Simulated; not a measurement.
# The perfect Ni wire of staggered 3-rings

What gap, if any, does the Ni wire of staggered 3-rings have, and how does it change with the functional and under strain?

Main program and level: unnamed code; DFT PBE, plane waves, PAW; relaxation of a wire's period, in the first sound run; inputs show where later runs differ.

### 1. The structure

The cell holds 6 atoms: 6 Ni. Cell: a = 9.617 Å, b = 9.239 Å, c = 4.082 Å, α = 90.0°, β = 90.0°, γ = 90.0°. Vacuum lies along a and b. The structure's axis is c.

### 2. Relaxing the period

Band widths follow the bond lengths, so the wire is relaxed first. The atoms and the third cell vector are free; the box across stays fixed as vacuum. Moments are seeded so that a magnetic state can form if it lies lower. A Fermi-Dirac smearing is set since the result may be a metal. The pressure printed is a third of the stress's trace over the whole box, vacuum included; only the stress along the axis is relaxed.

input.yaml

```yaml
crystal:
  lattice:
    - [9.617, 0.0, 0.0]
    - [0.0, 9.239, 0.0]
    - [0.0, 0.0, 4.0819860264]
  atoms:
    - { symbol: Ni, position: [0.426759556, 0.6320203, 0.0], spin: 0.8 }
    - { symbol: Ni, position: [0.426759556, 0.368005195, 0.0], spin: 0.8 }
    - { symbol: Ni, position: [0.646416409, 0.500012748, 0.0], spin: 0.8 }
    - { symbol: Ni, position: [0.353540605, 0.500012748, 0.5], spin: 0.8 }
    - { symbol: Ni, position: [0.573197458, 0.6320203, 0.5], spin: 0.8 }
    - { symbol: Ni, position: [0.573197458, 0.368005195, 0.5], spin: 0.8 }
magnetization:
  spin_polarized: true
kpoints:
  mp_grid: { grid: [1, 1, 20] }
scf:
  occupations: { method: fermi_dirac, width: 0.05 }
hamiltonian:
  xc: pbe
relax:
  cell: { fix: [a, b, alpha, beta, gamma] }
  max_steps: 60
```

Run with:

```console
$ dft run input.yaml --threads 8 --pin off --max-ram 16384MiB --backend cpu --events-out ev --progress --plain --runs-dir out
```

Numbers of over 12 decimals in the logs are rounded to 6 here.

The log of the run:

```text
Engine: dft, x86_64-unknown-linux-gnu
Pseudopotentials: kind: paw
Pseudopotential: Ni, paw, valence charge 18, recommended cutoff 420 eV (normal), Ni.paw
Functional definition: PBE
  parameter kappa = 0.804
  parameter beta = 0.066725
  exchange = pbe_x(kappa = kappa, mu = beta*pi^2/3)
  correlation = pbe_c(beta = beta)
Crystal: 6 atoms, lattice volume = 362.690 Å³
Basis set: ecut = 420 eV, 7095 PW (Γ), exchange–correlation on 144×128×60 points (8 copies of the dense FFT grid, shifted against one another)
Bands: 68, of which v1, the nominal top of the filled ones, is band 54 counted from 1 (53 counted from 0)
Symmetry: 8 space group operations
Space group: Pmma (ITA 51), of the structure as read, at distance tolerance 7.1e-5 Å
Magnetic group: BNS 51.289 (UNI 387), of the structure as read, at distance tolerance 7.1e-5 Å
k-points: 11 of 20
Non-local potential: Ni, projectors of the file, l = 0: 3, l = 1: 2, l = 2: 3, l = 3: 1
PAW form: soft (Blöchl's): semilocal exchange-correlation on the pseudo side does not see the compensation charge
PAW one-centre angular grid: Ni, 590 points (default); XC on 64 Gauss nodes
Initial density: superposition of atomic densities (neutral atoms: chi_scale 0, normalization atom)
Starting moments: Σ|m| = 4.8 μB on 6 of 6 sites
Initial wavefunctions: pseudopotential atomic-orbital guess
Functional: x = pbe(κ = 0.804, μ = 0.219515), c = pbe(β = 0.066725)
SCF iter   1: F=—  HF=-35022.152629 eV  |F-HF|=—  |Δ(HF+E_count)|=         —  Δρ=3.14e-2 (↑3.14e-2 ↓2.08e-2)  dr2=1.29e1  dr2_m=8.03e-1  M=5.742 μB ∫|m|=5.841 μB  β_m=0.30  ethr=3.10e-3  ⟨swp⟩=7.8  Hψ=7026  notcnv=0  defer=3
Mixer restart at iter 1: flushing history
preconditioner: auto → LDOS  [metal: Δε(μ)=0.014 eV  Ē_g=5.188 eV  σ=0.050 eV  W_gap=0.07  n_scr=78 (ndim 8)  ℏωp=15.1 eV  f_vac=0.647  D(μ)=15.87/eV (n_scr^D=130)]
spin=Collinear: LDOS preconditioning applied to the charge; magnetization (m = ρ↑ − ρ↓) channel mixes plain (no charge-response kernel on spin).
SCF iter   2: F=—  HF=-35024.057287 eV  |F-HF|=—  |Δ(HF+E_count)|=    1.90e0  Δρ=2.22e-2 (↑2.22e-2 ↓1.22e-2)  dr2=3.06e0  dr2_m=5.47e-1  M=5.915 μB ∫|m|=6.056 μB  β_m=0.45  ethr=3.10e-3  ⟨swp⟩=3.0  Hψ=2647  notcnv=0  defer=106
SCF iter   3: F=—  HF=-35028.188803 eV  |F-HF|=—  |Δ(HF+E_count)|=    4.13e0  Δρ=7.35e-3 (↑4.94e-3 ↓7.35e-3)  dr2=8.24e-2  dr2_m=1.01e-1  M=5.969 μB ∫|m|=6.230 μB  β_m=0.56  ethr=2.84e-3  ⟨swp⟩=3.0  Hψ=2496  notcnv=0  defer=100
SCF iter   4: F=—  HF=-35029.127955 eV  |F-HF|=—  |Δ(HF+E_count)|=         —  Δρ=7.17e-3 (↑4.11e-3 ↓7.17e-3)  dr2=2.77e-1  dr2_m=1.28e-2  M=5.725 μB ∫|m|=6.062 μB  β_m=0.56  ethr=7.63e-5  ⟨swp⟩=3.6  Hψ=3061  notcnv=0  defer=101
SCF iter   5: F=—  HF=-35029.319963 eV  |F-HF|=—  |Δ(HF+E_count)|=   1.92e-1  Δρ=3.68e-3 (↑3.68e-3 ↓8.95e-4)  dr2=2.33e-2  dr2_m=1.37e-2  M=5.718 μB ∫|m|=6.100 μB  β_m=0.59  ethr=7.63e-5  ⟨swp⟩=3.0  Hψ=2986  notcnv=0  defer=101
SCF iter   6: F=—  HF=-35029.305043 eV  |F-HF|=—  |Δ(HF+E_count)|=   1.49e-2  Δρ=2.05e-3 (↑4.49e-4 ↓2.05e-3)  dr2=9.16e-3  dr2_m=4.20e-3  M=5.698 μB ∫|m|=6.071 μB  β_m=0.79  ethr=2.16e-5  ⟨swp⟩=2.5  Hψ=2931  notcnv=0  defer=107
SCF iter   7: F=—  HF=-35029.311157 eV  |F-HF|=—  |Δ(HF+E_count)|=   6.11e-3  Δρ=4.75e-4 (↑2.33e-4 ↓4.75e-4)  dr2=2.98e-4  dr2_m=3.53e-4  M=5.699 μB ∫|m|=6.074 μB  β_m=0.72  ethr=8.48e-6  ⟨swp⟩=2.0  Hψ=2317  notcnv=0  defer=107
SCF iter   8: F=—  HF=-35029.311989 eV  |F-HF|=—  |Δ(HF+E_count)|=   8.33e-4  Δρ=1.46e-4 (↑7.58e-5 ↓1.46e-4)  dr2=3.08e-5  dr2_m=2.95e-5  M=5.697 μB ∫|m|=6.072 μB  β_m=0.86  ethr=2.76e-7  ⟨swp⟩=2.5  Hψ=2735  notcnv=0  defer=107
SCF iter   9: F=—  HF=-35029.312066 eV  |F-HF|=—  |Δ(HF+E_count)|=   7.68e-5  Δρ=7.62e-5 (↑2.46e-5 ↓7.62e-5)  dr2=1.38e-5  dr2_m=4.57e-6  M=5.697 μB ∫|m|=6.072 μB  β_m=0.90  ethr=2.85e-8  ⟨swp⟩=2.4  Hψ=2899  notcnv=0  defer=107
SCF iter  10: F=—  HF=-35029.312070 eV  |F-HF|=—  |Δ(HF+E_count)|=   3.38e-6  Δρ=1.95e-5 (↑7.57e-6 ↓1.95e-5)  dr2=1.48e-6  dr2_m=4.60e-7  M=5.697 μB ∫|m|=6.072 μB  β_m=0.95  ethr=1.28e-8  ⟨swp⟩=2.0  Hψ=2168  notcnv=0  defer=107
SCF iter  11: F=—  HF=-35029.312070 eV  |F-HF|=—  |Δ(HF+E_count)|=   7.39e-7  Δρ=7.59e-6 (↑2.56e-6 ↓7.59e-6)  dr2=3.14e-7  dr2_m=4.68e-8  M=5.697 μB ∫|m|=6.072 μB  β_m=0.92  ethr=1.37e-9  ⟨swp⟩=2.0  Hψ=2229  notcnv=0  defer=107
SCF iter  12: F=—  HF=-35029.312070 eV  |F-HF|=—  |Δ(HF+E_count)|=   4.74e-8  Δρ=3.09e-6 (↑2.37e-6 ↓3.09e-6)  dr2=1.99e-7  dr2_m=7.13e-9  M=5.697 μB ∫|m|=6.072 μB  β_m=0.72  ethr=2.90e-10  ⟨swp⟩=2.0  Hψ=2184  notcnv=0  defer=107
SCF iter  13: F=-35029.312070 eV  HF=-35029.312070 eV  |F-HF|=2.70e-8  |Δ(HF+E_count)|=   4.71e-8  Δρ=2.68e-6 (↑6.43e-7 ↓2.68e-6)  dr2=3.16e-8  dr2_m=4.58e-9  M=5.697 μB ∫|m|=6.072 μB  ethr=9.26e-11  ⟨swp⟩=2.8  Hψ=5279  notcnv=0
SCF 1 converged in 13 iterations: F = -35029.312070 eV  dr2 = 3.16e-8
  greatest PAW one-centre occupation: 1.001 electrons in one spin orbital (limit 2), on the Ni atom at site 4 (counted from 0), in its partial waves of l = 1
relax step   1: F+E_penalty+E_count = -35029.31207036 eV  Δ(F+E_penalty+E_count) = +0.000e0 eV  max|allowed force component| = 1.078e0 eV/Å  Δτ_max = 0.0000 Å  P = -2.141 GPa  Ω = 362.690 Å³  fix = [a, b, alpha, beta, gamma]  reactions: a -1.948, b -1.935 GPa  (13 SCF iters, dr2 threshold 1.00e-7 eV, accepted)
Crystal: 6 atoms, lattice volume = 358.140 Å³
Basis set: ecut = 420 eV, 6987 PW (Γ), exchange–correlation on 144×128×60 points (8 copies of the dense FFT grid, shifted against one another)
Initial density: handed on by an earlier stage of this run
Starting moments: Σ|m| = 4.8 μB on 6 of 6 sites; this step starts from the density that it was given
Initial wavefunctions: those handed on with the density
iter 1 solved again at ethr=9.11e-5 eV; its pass at ethr=3.10e-3 eV (dr2=9.83e-2 eV) is discarded
SCF iter   1: F=—  HF=-35029.542331 eV  |F-HF|=—  |Δ(HF+E_count)|=         —  Δρ=4.68e-3 (↑2.84e-3 ↓4.68e-3)  dr2=1.00e-1  dr2_m=1.58e-2  M=5.710 μB ∫|m|=6.072 μB  β_m=0.30  ethr=9.11e-5  ⟨swp⟩=2.8  Hψ=7520  notcnv=0
preconditioner: auto → LDOS  [metal: Δε(μ)=0.018 eV  Ē_g=5.013 eV  σ=0.050 eV  W_gap=0.09  n_scr=78 (ndim 8)  ℏωp=15.2 eV  f_vac=0.682  D(μ)=8.60/eV (n_scr^D=58)]
spin=Collinear: LDOS preconditioning applied to the charge; magnetization (m = ρ↑ − ρ↓) channel mixes plain (no charge-response kernel on spin).
SCF iter   2: F=—  HF=-35029.524521 eV  |F-HF|=—  |Δ(HF+E_count)|=   1.78e-2  Δρ=2.73e-3 (↑1.39e-3 ↓2.73e-3)  dr2=8.24e-3  dr2_m=7.52e-3  M=5.695 μB ∫|m|=6.055 μB  β_m=0.35  ethr=9.11e-5  ⟨swp⟩=2.2  Hψ=2470  notcnv=0
[...]
relax step   5: F+E_penalty+E_count = -35029.62121461 eV  Δ(F+E_penalty+E_count) = -1.209e-3 eV  max|allowed force component| = 2.550e-3 eV/Å  Δτ_max = 0.0037 Å  P = +0.075 GPa  Ω = 353.653 Å³  energy of the carried Pulay correction = +7.060e-4 eV  fix = [a, b, alpha, beta, gamma]  reactions: a +0.065, b +0.103 GPa  (7 SCF iters, dr2 threshold 1.10e-7 eV, accepted)
[...]
relax step   6: F+E_penalty+E_count = -35029.62125187 eV  Δ(F+E_penalty+E_count) = -3.726e-5 eV  max|allowed force component| = 1.067e-3 eV/Å  Δτ_max = 0.0006 Å  P = +0.055 GPa  Ω = 354.033 Å³  energy of the carried Pulay correction = +6.759e-4 eV  fix = [a, b, alpha, beta, gamma]  reactions: a +0.061, b +0.104 GPa  (8 SCF iters, dr2 threshold 8.06e-9 eV, accepted)
Basis set: ecut = 420 eV, 6939 PW (Γ), exchange–correlation on 144×128×54 points (8 copies of the dense FFT grid, shifted against one another)
Initial wavefunctions: pseudopotential atomic-orbital guess (no wavefunctions were taken with the density)
iter 1 solved again at ethr=5.82e-6 eV; its pass at ethr=3.10e-3 eV (dr2=6.29e-3 eV) is discarded
SCF iter   1: F=—  HF=-35029.620100 eV  |F-HF|=—  |Δ(HF+E_count)|=         —  Δρ=5.27e-5 (↑1.79e-5 ↓5.27e-5)  dr2=1.16e-5  dr2_m=1.20e-6  M=5.607 μB ∫|m|=5.950 μB  β_m=0.65  ethr=5.82e-6  ⟨swp⟩=3.0  Hψ=10154  notcnv=0
eigensolver tolerance schedule: the retry pair's looser diagonalisation over-reported the residual by 541.44 of it (diagonalisation noise at an unbounded share of the residual, at the tolerance the schedule requests for it); recorded, not acted on — ethr = c·dr2/N_el stays at c = 1.0e-1
preconditioner: auto → LDOS  [metal: Δε(μ)=0.008 eV  Ē_g=5.196 eV  σ=0.050 eV  W_gap=0.04  n_scr=12 (ndim 8)  ℏωp=15.3 eV  f_vac=0.686  D(μ)=8.60/eV (n_scr^D=58)]
spin=Collinear: LDOS preconditioning applied to the charge; magnetization (m = ρ↑ − ρ↓) channel mixes plain (no charge-response kernel on spin).
SCF iter   2: F=—  HF=-35029.620305 eV  |F-HF|=—  |Δ(HF+E_count)|=   2.05e-4  Δρ=2.27e-5 (↑2.27e-5 ↓2.14e-5)  dr2=6.55e-6  dr2_m=1.06e-8  M=5.607 μB ∫|m|=5.949 μB  β_m=0.57  ethr=1.07e-8  ⟨swp⟩=2.5  Hψ=2706  notcnv=0
SCF iter   3: F=—  HF=-35029.620304 eV  |F-HF|=—  |Δ(HF+E_count)|=   7.82e-7  Δρ=1.54e-5 (↑7.06e-6 ↓1.54e-5)  dr2=5.76e-7  dr2_m=2.57e-7  M=5.606 μB ∫|m|=5.949 μB  β_m=0.59  ethr=6.07e-9  ⟨swp⟩=2.2  Hψ=1919  notcnv=0
SCF iter   4: F=—  HF=-35029.620304 eV  |F-HF|=—  |Δ(HF+E_count)|=   4.92e-7  Δρ=1.32e-5 (↑1.32e-5 ↓5.98e-6)  dr2=8.75e-7  dr2_m=6.48e-8  M=5.606 μB ∫|m|=5.949 μB  β_m=0.59  ethr=5.33e-10  ⟨swp⟩=2.0  Hψ=2560  notcnv=0
SCF iter   5: F=—  HF=-35029.620304 eV  |F-HF|=—  |Δ(HF+E_count)|=   3.81e-8  Δρ=2.30e-6 (↑2.30e-6 ↓1.84e-6)  dr2=1.11e-7  dr2_m=9.05e-9  M=5.606 μB ∫|m|=5.949 μB  β_m=0.51  ethr=5.33e-10  ⟨swp⟩=2.0  Hψ=2154  notcnv=0
SCF iter   6: F=—  HF=-35029.620304 eV  |F-HF|=—  |Δ(HF+E_count)|=   6.71e-9  Δρ=8.42e-7 (↑8.42e-7 ↓7.48e-7)  dr2=2.16e-9  dr2_m=1.09e-9  M=5.606 μB ∫|m|=5.949 μB  β_m=0.73  ethr=1.03e-10  ⟨swp⟩=2.0  Hψ=2153  notcnv=0
SCF iter   7: F=—  HF=-35029.620304 eV  |F-HF|=—  |Δ(HF+E_count)|=   4.58e-9  Δρ=4.67e-7 (↑3.99e-7 ↓4.67e-7)  dr2=2.14e-9  dr2_m=1.01e-10  M=5.606 μB ∫|m|=5.949 μB  β_m=0.62  ethr=2.00e-12  ⟨swp⟩=3.3  Hψ=3088  notcnv=0
SCF iter   8: F=—  HF=-35029.620304 eV  |F-HF|=—  |Δ(HF+E_count)|=  8.44e-10  Δρ=2.22e-7 (↑1.58e-7 ↓2.22e-7)  dr2=3.24e-10  dr2_m=3.28e-11  M=5.606 μB ∫|m|=5.949 μB  β_m=0.62  ethr=1.98e-12  ⟨swp⟩=2.0  Hψ=2004  notcnv=0
SCF iter   9: F=—  HF=-35029.620304 eV  |F-HF|=—  |Δ(HF+E_count)|=  1.53e-10  Δρ=7.72e-8 (↑5.41e-8 ↓7.72e-8)  dr2=1.25e-11  dr2_m=7.47e-12  M=5.606 μB ∫|m|=5.949 μB  β_m=0.64  ethr=1.00e-12  ⟨swp⟩=2.0  Hψ=1924  notcnv=0
SCF iter  10: F=-35029.620304 eV  HF=-35029.620304 eV  |F-HF|=1.46e-11  |Δ(HF+E_count)|=  4.37e-11  Δρ=6.28e-8 (↑3.79e-8 ↓6.28e-8)  dr2=9.89e-12  dr2_m=5.41e-12  M=5.606 μB ∫|m|=5.949 μB  ethr=1.00e-12  ⟨swp⟩=3.2  Hψ=5164  notcnv=0
SCF 7 converged in 10 iterations: F = -35029.620304 eV  dr2 = 9.89e-12
relax step   7: F+E_penalty+E_count = -35029.62030445 eV  Δ(F+E_penalty+E_count) = +9.474e-4 eV  max|allowed force component| = 1.135e-3 eV/Å  Δτ_max = 0.0000 Å  P = +0.060 GPa  Ω = 354.033 Å³  fix = [a, b, alpha, beta, gamma]  reactions: a +0.064, b +0.107 GPa  stress off target by 1.07e-2 GPa on what of the cell is left free  SCF on the basis re-selected at this cell (its energy is not comparable with the rows above)  (10 SCF iters)
basis re-selected at this cell: Δ(F+E_penalty+E_count) = +9.474e-4 eV, ΔP = +0.005 GPa vs the last step (what re-selecting the basis moved, of the pressure what is left beyond the Pulay correction that the steps carried, after the strain that the cell walked since its last selection, with what the two solves' SCF thresholds leave and, on support functions, any second-order correction that the steps lacked; it is no measure of the basis error at this ecutwfc). The dense FFT grid was sized anew with the basis: this SCF ran on 72×64×27 points, the steps before it on 72×64×30, so part of this shift can come from that change (see relax.cell in the input reference). [rest of the remark cut]
SCF converged after 10 iterations
Magnetization: 5.6058 μB (56.8029 up, 51.1971 down)
Absolute magnetization: 5.9512 μB (∫|ρ↑−ρ↓|, with the PAW one-centre terms)
Spin contamination: 0.0428 ħ² per cell (⟨S²⟩ above its minimum at these occupations)
Per-site moments (μB) at R_I (Å): [(0.877843, 0.957699), (0.877843, 0.957699), (0.874431, 0.959039), (0.874431, 0.959039), (0.877843, 0.957699), (0.877843, 0.957699)]
Free energy (F): -35029.620304 eV
Harris-Foulkes:  -35029.620304 eV  (|F-HF|=1.46e-11)
Internal energy: -35029.548164 eV  (E = F + TS)
E sigma→0 (E₀):  -35029.584234 eV
Entropy (-TS):   -0.072140 eV (-12.023 meV/atom)
Fermi energy:    -0.066781 eV
--- Per-component energies (eV) ---
  E_band       = -3638.714716
  E_kinetic    = 1690.294294
  E_local      = -67953.802917  (includes V_loc(G=0)·N_el)
  E_nonlocal   = 3848.552183
  E_hartree    = 31308.001428
  E_xc         = -495.544309
  E_vxc        = -637.620331  (∫ρ·V_xc dr)
  E_paw        = -9806.389663  (= ΣΔE_a)
  E_vpaw       = -3202.143218  (= ΣTr[D̂ρ^β])
  E_aug_tail   = 0.003123  (compensation charges beyond the density's cutoff)
  E_ewald      = 6379.337697
  E_smearing   = -0.072140  (= −TS)
  E_closure    = -0.000000  (closes the sum)
  Σ components = -35029.620304   (vs F -35029.620304, Δ=0.00e0)
--- Forces (eV/Å), atoms counted from 1 ---
  atom   1  Ni    -0.00113494     0.00082444    -0.00000000
  atom   2  Ni    -0.00113494    -0.00082444     0.00000000
  atom   3  Ni     0.00080388     0.00000000     0.00000000
  atom   4  Ni    -0.00080388    -0.00000000    -0.00000000
  atom   5  Ni     0.00113494     0.00082444    -0.00000000
  atom   6  Ni     0.00113494    -0.00082444     0.00000000
  max |Σ_I F_I| component: 2.17e-19 eV/Å
--- Stress (GPa, compression-positive) ---
        0.064022      -0.000000       0.000000
       -0.000000       0.106579      -0.000000
        0.000000      -0.000000       0.010730
  P = ⅓ Tr σ = 0.0604 GPa (0.604 kbar)
--- Relaxed structure (6 steps of the walk, 6 accepted, 1 SCFs on fresh bases) ---
  F+E_penalty+E_count = -35029.62030445 eV   max|allowed force component| = 1.135e-3 eV/Å   (the final SCF, on the basis selected at the relaxed cell)
  cell:  # Å, volume = 354.0334 Å³
    - [9.617, 0, 0]
    - [0, 9.239, 0]
    - [0, 0, 3.984553]
  atoms:
    - { symbol: Ni, position: [0.430113, 0.625659, -7.992213184036252e-19] }
    - { symbol: Ni, position: [0.430113, 0.374366, 7.992213184036252e-19] }
    - { symbol: Ni, position: [0.639575, 0.500013, 0] }
    - { symbol: Ni, position: [0.360382, 0.500013, 0.500000] }
    - { symbol: Ni, position: [0.569844, 0.625659, 0.500000] }
    - { symbol: Ni, position: [0.569844, 0.374366, 0.500000] }
```

It took 34 s on 8 threads of Intel Xeon 6975P-C (Granite Rapids), shared host; peak memory 1.5 GiB; 4 min of CPU time.

The steps of the relaxation:

```tsv
step	energy less that of the first step (eV)	largest force component (eV/Å)	pressure (GPa)	volume (Å³)
1	0.0000	1.0783	-2.14	362.69
2	-0.2283	0.6012	-1.14	358.14
3	-0.3024	0.2003	0.42	353.26
4	-0.3079	0.0246	0.10	352.35
5	-0.3091	0.0026	0.07	353.65
6	-0.3092	0.0011	0.06	354.03
7*	-0.3082	0.0011	0.06	354.03
```

Relaxation steps marked * repeat the geometry before them on a plane-wave basis chosen anew for their cell, so energy and pressure can jump there.

Forces are held to the 8 operations that the run works with; a distortion that breaks them can't arise in this run.

```tsv
cell as run	before	after	change
c (Å)	4.082	3.985	-2.4 %
```

The atoms that moved most (Å, along periodic axes as changes of fractional coordinates times the final cell, across vacuum about the mean position):

```tsv
atom	dx	dy	dz	length
Ni6	-0.032	0.059	0.000	0.067
Ni2	0.032	0.059	0.000	0.067
Ni5	-0.032	-0.059	0.000	0.067
Ni1	0.032	-0.059	0.000	0.067
Ni4	0.066	0.000	0.000	0.066
Ni3	-0.066	0.000	0.000	0.066
```

This step gave:

| Quantity | Value |
| --- | --- |
| energy at zero smearing | -35029.5842 eV |
| total moment | 5.606 μB |
| absolute moment | 5.951 μB |
| cell length along the wire | 3.985 Å |

Site moment by atom:

```tsv
atom	site moment (μB)
Ni1	0.878
Ni2	0.878
Ni3	0.874
Ni4	0.874
Ni5	0.878
Ni6	0.878
```

The cell's length comes to 3.985 Å with an absolute moment of 5.95 μB a cell.

[end of part 1 of 3]

[Logs are printed without paths, hosts, clocks, repeated set-up lines and the standing remarks that a program may print on its own settings, such as how far it seeks lower states.]

[Hosts, paths, dates, database ids (printed as entryN), source tags and the programs' standing remarks are cut or masked in the printed files.]
